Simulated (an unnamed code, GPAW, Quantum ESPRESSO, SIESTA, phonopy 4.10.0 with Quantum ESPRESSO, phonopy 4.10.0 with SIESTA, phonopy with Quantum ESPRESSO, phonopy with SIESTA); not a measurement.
# Ca3Re (Fm-3m): modes at Γ in several programs

Aim: the zone-centre modes of Ca3Re (Fm-3m) from the forces on displaced atoms, in more than one program.

Method: DFT PBEsol, scalar-relativistic, plane waves, PseudoDojo norm-conserving pseudopotentials (first level), in Quantum ESPRESSO 7.5.

Report form: the programs' logs are mostly left out.

The structure was built from a prototype and need not be the compound's stable phase.

## Step 1: Starting point

It takes space group Fm-3m (No. 225, cubic). The conventional cell has a = 8.147 Å, b = 8.147 Å, c = 8.147 Å, α = 90.00°, β = 90.00°, γ = 90.00°. Nearest to Re lie 8 Ca at 3.53 Å. Nearest to Ca lie 8 Ca at 3.53 Å. Ca has 4 Ca at 3.53 Å and 4 Re at 3.53 Å nearest. Farther neighbours are not listed.

## Step 2: A first look

A cheap run with smearing and empty bands tells whether the crystal has a gap, which sets the smearing width and the k meshes later on.

This step: DFT PBEsol, scalar-relativistic, plane waves, PAW; PAW set soft_1 (unnamed code).

Contents of input.yaml:

```yaml
crystal:
  lattice:
    - [-4.0733147, 0.0, 4.0733147]
    - [0.0, 4.0733147, 4.0733147]
    - [-4.0733147, 4.0733147, 0.0]
  atoms:
    - { symbol: Re, position: [0.0, 0.0, 0.0] }
    - { symbol: Ca, position: [0.5, 0.5, 0.5] }
    - { symbol: Ca, position: [0.75, 0.75, 0.75] }
    - { symbol: Ca, position: [0.25, 0.25, 0.25] }
kpoints:
  mp_grid: { grid: [4, 4, 4] }
hamiltonian:
  xc: pbesol
  pseudopotentials: { kind: paw, paw: { folder: soft_1 }, xc_functional: pbe }
scf:
  occupations: { method: gaussian, width: 0.1 }
output:
  forces: true
  stress: true
  eigenvalues: true
```

Command:

```sh
> dft run input.yaml --threads 4 --pin off --max-ram 9216MiB --backend cpu --events-out ev --progress --plain --runs-dir out
```

Wall time 1 s (4 threads of Arm Neoverse V1, shared host); peak memory 0.39 GiB; 3.1 s of CPU time.

Worked out from the results:

| Property | Result |
| --- | --- |
| pressure | -7.522 GPa |
| volume per atom | 33.79 Å³ |
| gap on the k-mesh | 0 eV |

No gap opens on this mesh, so smearing is kept; the start stands at -7.5 GPa.

## Step 3: Relaxing the cell, Quantum ESPRESSO PBEsol

A level has its own equilibrium cell, which is sought here; levels that aren't relaxed below take the first one's cell. Plane waves with PseudoDojo NC potentials: the basis doesn't move with the atoms and converges with the cutoff.

This step: DFT PBEsol, scalar-relativistic, plane waves, PseudoDojo norm-conserving pseudopotentials (Quantum ESPRESSO 7.5).

Contents of relax.py:

```python
import os
import numpy as np
from ase.io import read, write
from ase.calculators.espresso import Espresso, EspressoProfile
from ase.constraints import FixSymmetry
from ase.optimize import BFGS
from ase.filters import FrechetCellFilter

def calculator(label):
    return Espresso(profile=EspressoProfile(command='mpirun -n 4 pw.x -nk 4', pseudo_dir=os.path.abspath('pseudo')), directory=label,
                    pseudopotentials={'Re': 'Re.upf', 'Ca': 'Ca.upf'}, kpts=(10, 10, 10),
                    input_data=dict(ecutwfc=75.0, ecutrho=300.0, occupations='smearing', smearing='fd', degauss=0.00735, conv_thr=1e-10,
                                    mixing_beta=0.7, electron_maxstep=200, tprnfor=True, tstress=True, disk_io='none'))

atoms = read('POSCAR')
atoms.set_constraint(FixSymmetry(atoms, symprec=1e-3))
atoms.calc = calculator('relax')
opt = BFGS(FrechetCellFilter(atoms), trajectory='relax.traj')
if not opt.run(fmax=0.002, steps=80):
    raise RuntimeError('relaxation not converged')
print('cell', atoms.cell.cellpar().round(4), 'volume per atom', round(atoms.get_volume() / len(atoms), 4))
```

Contents of POSCAR:

```
Re Ca
 1.0000000000000000
    -4.0733147000000001    0.0000000000000000    4.0733147000000001
     0.0000000000000000    4.0733147000000001    4.0733147000000001
    -4.0733147000000001    4.0733147000000001    0.0000000000000000
 Re  Ca 
   1   3
Direct
 -0.0000000000000000  0.0000000000000000 -0.0000000000000000
  0.5000000000000000  0.5000000000000000  0.5000000000000000
  0.7500000000000000  0.7500000000000000  0.7499999999999999
  0.2500000000000000  0.2500000000000000  0.2500000000000000
```

Command:

```sh
> python relax.py
```

Relaxation path:

```tsv
step	energy less that of the first step (eV)	volume (Å³)
1	0.0000	135.17
2	-0.1044	132.90
3	-0.8127	114.39
4	-1.0397	98.46
5	-1.0424	100.01
6	-1.0425	99.86
```

```tsv
conventional cell, symmetrised	before	after	change
a (Å)	8.147	7.365	-9.6 %
b (Å)	8.147	7.365	-9.6 %
c (Å)	8.147	7.365	-9.6 %
volume (Å³/atom)	33.79	24.96	-26.1 %
```

Final coordinates:

```
Re Ca
1.0
    -3.68228    0.00000    3.68228
     0.00000    3.68228    3.68228
    -3.68228    3.68228    0.00000
Re Ca
1 3
Cartesian
  0.0000 0.0000 0.0000
  -3.6823 3.6823 3.6823
  -5.5234 5.5234 5.5234
  -1.8411 1.8411 1.8411
```

Worked out from the results:

```
volume per atom : 24.96 Å³
```

The cutoff is raised for this step, since the stress converges more slowly than the forces and a low one would shrink the cell.

## Step 4: Forces on displaced atoms, Quantum ESPRESSO PBEsol (own cell)

At the zone centre all cells move alike, so single atoms of the unit cell are moved, by 0.02 Å along the few directions that symmetry leaves unlike.

Contents of forces.py:

```python
import os
import numpy as np
from ase.io import read, write
from ase.calculators.espresso import Espresso, EspressoProfile
from glob import glob

def calculator(label):
    return Espresso(profile=EspressoProfile(command='mpirun -n 4 pw.x -nk 4', pseudo_dir=os.path.abspath('pseudo')), directory=label,
                    pseudopotentials={'Re': 'Re.upf', 'Ca': 'Ca.upf'}, kpts=(10, 10, 10),
                    input_data=dict(ecutwfc=60.0, ecutrho=240.0, occupations='smearing', smearing='fd', degauss=0.00735, conv_thr=1e-10,
                                    mixing_beta=0.7, electron_maxstep=200, tprnfor=True, tstress=False, disk_io='none'))

forces = []
for name in sorted(glob('POSCAR-*')):
    atoms = read(name, format='vasp')
    atoms.calc = calculator(name.replace('POSCAR', 'disp'))
    forces.append(atoms.get_forces())
    print(name, 'energy', round(atoms.get_potential_energy(), 6), 'eV  largest force', round(float(abs(forces[-1]).max()), 5), 'eV/A', flush=True)
np.save('forces.npy', np.array(forces))
```

Contents of POSCAR:

```
Re Ca
 1.0000000000000000
    -3.6822750999999978    0.0000000000000000    3.6822750999999991
     0.0000000000000000    3.6822750999999974    3.6822750999999987
    -3.6822750999999987    3.6822750999999991    0.0000000000000000
 Re  Ca 
   1   3
Direct
  0.0000000000000000  0.0000000000000000  0.0000000000000000
  0.5000000000000001  0.5000000000000000  0.4999999999999999
  0.7500000000000001  0.7499999999999999  0.7499999999999999
  0.2500000000000001  0.2500000000000000  0.2500000000000000
```

Contents of displace.py:

```python
import phonopy
from phonopy.interface.calculator import read_crystal_structure, write_supercells_with_displacements

cell, info = read_crystal_structure('POSCAR', interface_mode='vasp')
ph = phonopy.Phonopy(cell, supercell_matrix=[1, 1, 1], primitive_matrix='P')
ph.generate_displacements(distance=0.02)
write_supercells_with_displacements('vasp', ph.supercell, ph.supercells_with_displacements)
ph.save('phonopy_disp.yaml')
print(len(ph.supercells_with_displacements), 'displaced supercells of', len(ph.supercell), 'atoms')
```

Command:

```sh
> python displace.py
> python forces.py
```

The largest force components lie between 0.028 and 0.065 eV/Å.

## Step 5: From forces to phonons, Quantum ESPRESSO PBEsol (own cell)

Forces over shifts give the constants, symmetry fills in the rest, and the drift of the forces is removed so that the acoustic modes vanish at Γ.

Contents of phonons.py:

```python
import numpy as np
import phonopy

ph = phonopy.load('phonopy_disp.yaml', produce_fc=False, is_nac=False)
f = np.load('forces.npy')
ph.forces = f - f.mean(axis=1, keepdims=True)
ph.produce_force_constants()
ph.symmetrize_force_constants()
ph.run_qpoints([[0, 0, 0]])
print('THz', np.round(ph.qpoints.frequencies[0], 3))
ph.set_irreps([0, 0, 0], degeneracy_tolerance=0.05)
ph.show_irreps()
```

Command:

```sh
> python phonons.py
```

Worked out from the results:

```yaml
highest_optical_zone_centre_mode_no_lo_to_term: 208.9 cm⁻¹
lowest_optical_zone_centre_mode: 66.78 cm⁻¹
```

No LO-TO term; unit eigenvectors of the mass-weighted matrix. Modes at Γ, with each element's share of the kinetic energy:

```tsv
mode	frequency (cm⁻¹)	symmetry	Re %	Ca %
1	0.0	T1u	61	39
2	0.0	T1u	61	39
3	0.0	T1u	61	39
4	66.8	T1u	36	64
5	66.8	T1u	36	64
6	66.8	T1u	36	64
7	196.6	T2g	0	100
8	196.6	T2g	0	100
9	196.6	T2g	0	100
10	208.9	T1u	3	97
11	208.9	T1u	3	97
12	208.9	T1u	3	97
```

Displacements in mode 5 (66.8 cm⁻¹), the largest set to 1:
```
Re1  0.26 -0.43 -0.32
Ca2 -0.60  1.00  0.76
Ca3 -0.29  0.49  0.37
Ca4 -0.29  0.49  0.37
```

Displacements in mode 10 (208.9 cm⁻¹), the largest set to 1:
```
Re1  0.00  0.06  0.12
Ca2  0.00  0.47  1.00
Ca3  0.00 -0.37 -0.78
Ca4  0.00 -0.37 -0.78
```

The lowest optical mode at Γ lies at 67 cm⁻¹.

## Step 6: Displaced cells, SIESTA PBEsol DZP

Strictly confined atomic orbitals (DZP) keep the basis small; forces then carry an error of the basis and a ripple from the real-space grid.

This step: DFT PBEsol, numerical atomic orbitals (DZP), PseudoDojo norm-conserving pseudopotentials converted to PSML (SIESTA 5.4.2).

Contents of forces.py:

```python
import os
import numpy as np
from ase.io import read, write
from ase.units import Rydberg
from ase.calculators.siesta import Siesta
from ase.calculators.siesta.parameters import Species
from glob import glob

def calculator(label):
    return Siesta(label='siesta', directory=label, command='mpirun -n 4 siesta < PREFIX.fdf > PREFIX.out', xc='PBEsol', basis_set='DZP',
                  energy_shift=0.005 * Rydberg, mesh_cutoff=800 * Rydberg, spin='non-polarized', pseudo_path=os.path.abspath('pseudo'), symlink_pseudos=True,
                  species=[Species(symbol=e, basis_set='DZP', pseudopotential=e + '.psml') for e in ['Re', 'Ca']],
                  fdf_arguments={'kgrid.MonkhorstPack': ['10 0 0 0.0', '0 10 0 0.0', '0 0 10 0.0'], 'SCF.DM.Tolerance': 1e-6, 'MaxSCFIterations': 200, 'SCF.MustConverge': True,
                                 'ElectronicTemperature': '0.1 eV', 'SCF.Mixer.Weight': 0.2, 'SCF.Mixer.History': 8, 'Diag.ParallelOverK': True,
                                 'Grid.CellSampling': ['0.5 0.5 0.0', '0.5 0.0 0.5', '0.0 0.5 0.5']})

forces = []
for name in sorted(glob('POSCAR-*')):
    atoms = read(name, format='vasp')
    atoms.calc = calculator(name.replace('POSCAR', 'disp'))
    forces.append(atoms.get_forces())
    print(name, 'energy', round(atoms.get_potential_energy(), 6), 'eV  largest force', round(float(abs(forces[-1]).max()), 5), 'eV/A', flush=True)
np.save('forces.npy', np.array(forces))
```

POSCAR is that of step 4.

displace.py is that of step 4.

Command:

```sh
> python displace.py
> python forces.py
```

Worked out from the results:

```
net force left over, by displaced cell : 1.30e-4, 6.00e-5, 1.10e-4 eV/Å
```

The largest force components lie between 0.081 and 0.11 eV/Å.

## Step 7: Force constants by phonopy, SIESTA PBEsol DZP

phonons.py is that of step 5.

Command:

```sh
> python phonons.py
```

Numbers from this step:

* highest optical zone-centre mode (no LO-TO term): 273.7 cm⁻¹
* lowest optical zone-centre mode: 132.8 cm⁻¹

No LO-TO term; unit eigenvectors of the mass-weighted matrix. Modes at Γ, with each element's share of the kinetic energy:

```tsv
mode	frequency (cm⁻¹)	symmetry	Re %	Ca %
1	0.0	T1u	61	39
2	0.0	T1u	61	39
3	0.0	T1u	61	39
4	132.8	T1u	37	63
5	132.8	T1u	37	63
6	132.8	T1u	37	63
7	251.2	T2g	0	100
8	251.2	T2g	0	100
9	251.2	T2g	0	100
10	273.7	T1u	2	98
11	273.7	T1u	2	98
12	273.7	T1u	2	98
```

Displacements in mode 6 (132.8 cm⁻¹), the largest set to 1:
```
Re1 -0.44  0.04 -0.01
Ca2  1.00 -0.08  0.03
Ca3  0.52 -0.04  0.01
Ca4  0.52 -0.04  0.01
```

Displacements in mode 9 (251.2 cm⁻¹), the largest set to 1:
```
Re1  0.00  0.00  0.00
Ca2  0.00  0.00  0.00
Ca3  0.47 -0.06  1.00
Ca4 -0.47  0.06 -1.00
```

The highest optical mode goes from 209 cm⁻¹ in the first level to 274 cm⁻¹ in the same cell.

## Step 8: Side by side: Quantum ESPRESSO PBEsol PseudoDojo 60 (own cell) and SIESTA PBEsol DZP

Both runs label their modes, so like is set beside like.

Numbers from this step:

```yaml
root_mean_square_difference: 61.97 cm⁻¹
largest_difference: 65.97 cm⁻¹
```

Optical modes, paired by symmetry label. Frequencies side by side, by row:

```tsv
q (reciprocal lattice)	mode	Quantum ESPRESSO PBEsol PseudoDojo 60 (own cell) (cm⁻¹)	SIESTA PBEsol DZP (cm⁻¹)
0 0 0	4	66.78	132.8
0 0 0	5	66.78	132.8
0 0 0	6	66.78	132.8
0 0 0	7	196.6	251.2
0 0 0	8	196.6	251.2
0 0 0	9	196.6	251.2
0 0 0	10	208.9	273.7
0 0 0	11	208.9	273.7
0 0 0	12	208.9	273.7
```

The largest difference on the solved modes is 66.0 cm⁻¹, 32 % of the first level's highest frequency, on a mode that goes from 67 to 133 cm⁻¹. With one functional a miss of this size is no scatter between programs: it points to the atomic-orbital basis or the pseudopotentials of the second run.

## Step 9: Forces on displaced atoms, GPAW LDA dzp

Atomic orbitals (dzp) on a grid make a smaller and less complete basis than plane waves.

This step: DFT LDA, scalar-relativistic, numerical atomic orbitals (dzp), GPAW PAW setups (GPAW 26.7.0).

Contents of forces.py:

```python
import os
import numpy as np
from ase.io import read, write
from gpaw import GPAW, FermiDirac
from glob import glob
from ase.parallel import parprint, world

def calculator(label):
    return GPAW(mode='lcao', basis='dzp', h=0.14, xc='LDA', kpts={'size': (10, 10, 10), 'gamma': True},
                occupations=FermiDirac(0.1), convergence={'density': 1e-7}, maxiter=200, txt=label + '.txt')

forces = []
for name in sorted(glob('POSCAR-*')):
    atoms = read(name, format='vasp')
    atoms.calc = calculator(name.replace('POSCAR', 'disp'))
    forces.append(atoms.get_forces())
    parprint(name, 'energy', round(atoms.get_potential_energy(), 6), 'eV  largest force', round(float(abs(forces[-1]).max()), 5), 'eV/A', flush=True)
if world.rank == 0:
    np.save('forces.npy', np.array(forces))
```

POSCAR is that of step 6.

displace.py is that of step 6.

Command:

```sh
> python displace.py
> mpirun -n 4 gpaw python forces.py
```

The run was cut off at its time limit.

The time allotted to this level ran out, so this level gives no phonons.

## Step 10: The ladder

Results are set side by side.

Optical modes at the zone centre, no LO-TO term. Levels:

```tsv
level	volume (Å³/atom)	highest (cm⁻¹)	median (cm⁻¹)	lowest optical (cm⁻¹)	imaginary modes
Quantum ESPRESSO PBEsol PseudoDojo 60 (own cell)	24.96	208.9	196.6	66.8	0
SIESTA PBEsol DZP	24.96	273.7	251.2	132.8	0
```

The highest mode spans 208.9 to 273.7 cm⁻¹ over the rows.

## Step 11: What came out

```yaml
space_group_after_relaxation: Fm-3m
highest_and_lowest_optical_mode_quantum_espresso_pbesol_pseudodojo_60_own_cell: 209 and 67 cm⁻¹
highest_and_lowest_optical_mode_siesta_pbesol_dzp: 274 and 133 cm⁻¹
highest_optical_zone_centre_mode_no_lo_to_term_first_level: 208.9 cm⁻¹
```

**Reading.** With Quantum ESPRESSO PBEsol the optical modes of Ca3Re at the zone centre run from 67 to 209 cm⁻¹, so it is stable at Γ. In the first level's cell, SIESTA PBEsol DZP misses Quantum ESPRESSO PBEsol PseudoDojo 60 by 30 % of its highest frequency (root mean square). No phonons were obtained from GPAW LDA dzp. No row of the table has an imaginary mode at the zone centre; other wavevectors were not solved. These are harmonic frequencies at zero temperature: anharmonic shifts and linewidths and thermal expansion are left out. Spin-orbit coupling is left out, which can matter for the heavy elements here. In a metal the frequencies hang on the k mesh and the smearing, most of all near Kohn anomalies. The runs are without spin polarisation, although the cell has an odd electron count or an open d or f shell, so a magnetic state was not tested. The unnamed code's run uses PAW files made for PBE under another functional. The structure is a hypothetical one, built on a prototype. The electrons are smeared by 0.1 eV in the forces, which acts like an electron temperature; in a metal or semimetal, modes can move by several per cent with it and with the k mesh.

[Host names and launcher messages were left out of these logs when they were recorded.]

[Logs are printed without paths, hosts, clocks, repeated set-up lines and the standing remarks that a program may print on its own settings, such as how far it seeks lower states.]

[Hosts, paths, dates, database ids (printed as entryN), source tags and the programs' standing remarks are cut or masked in the printed files.]
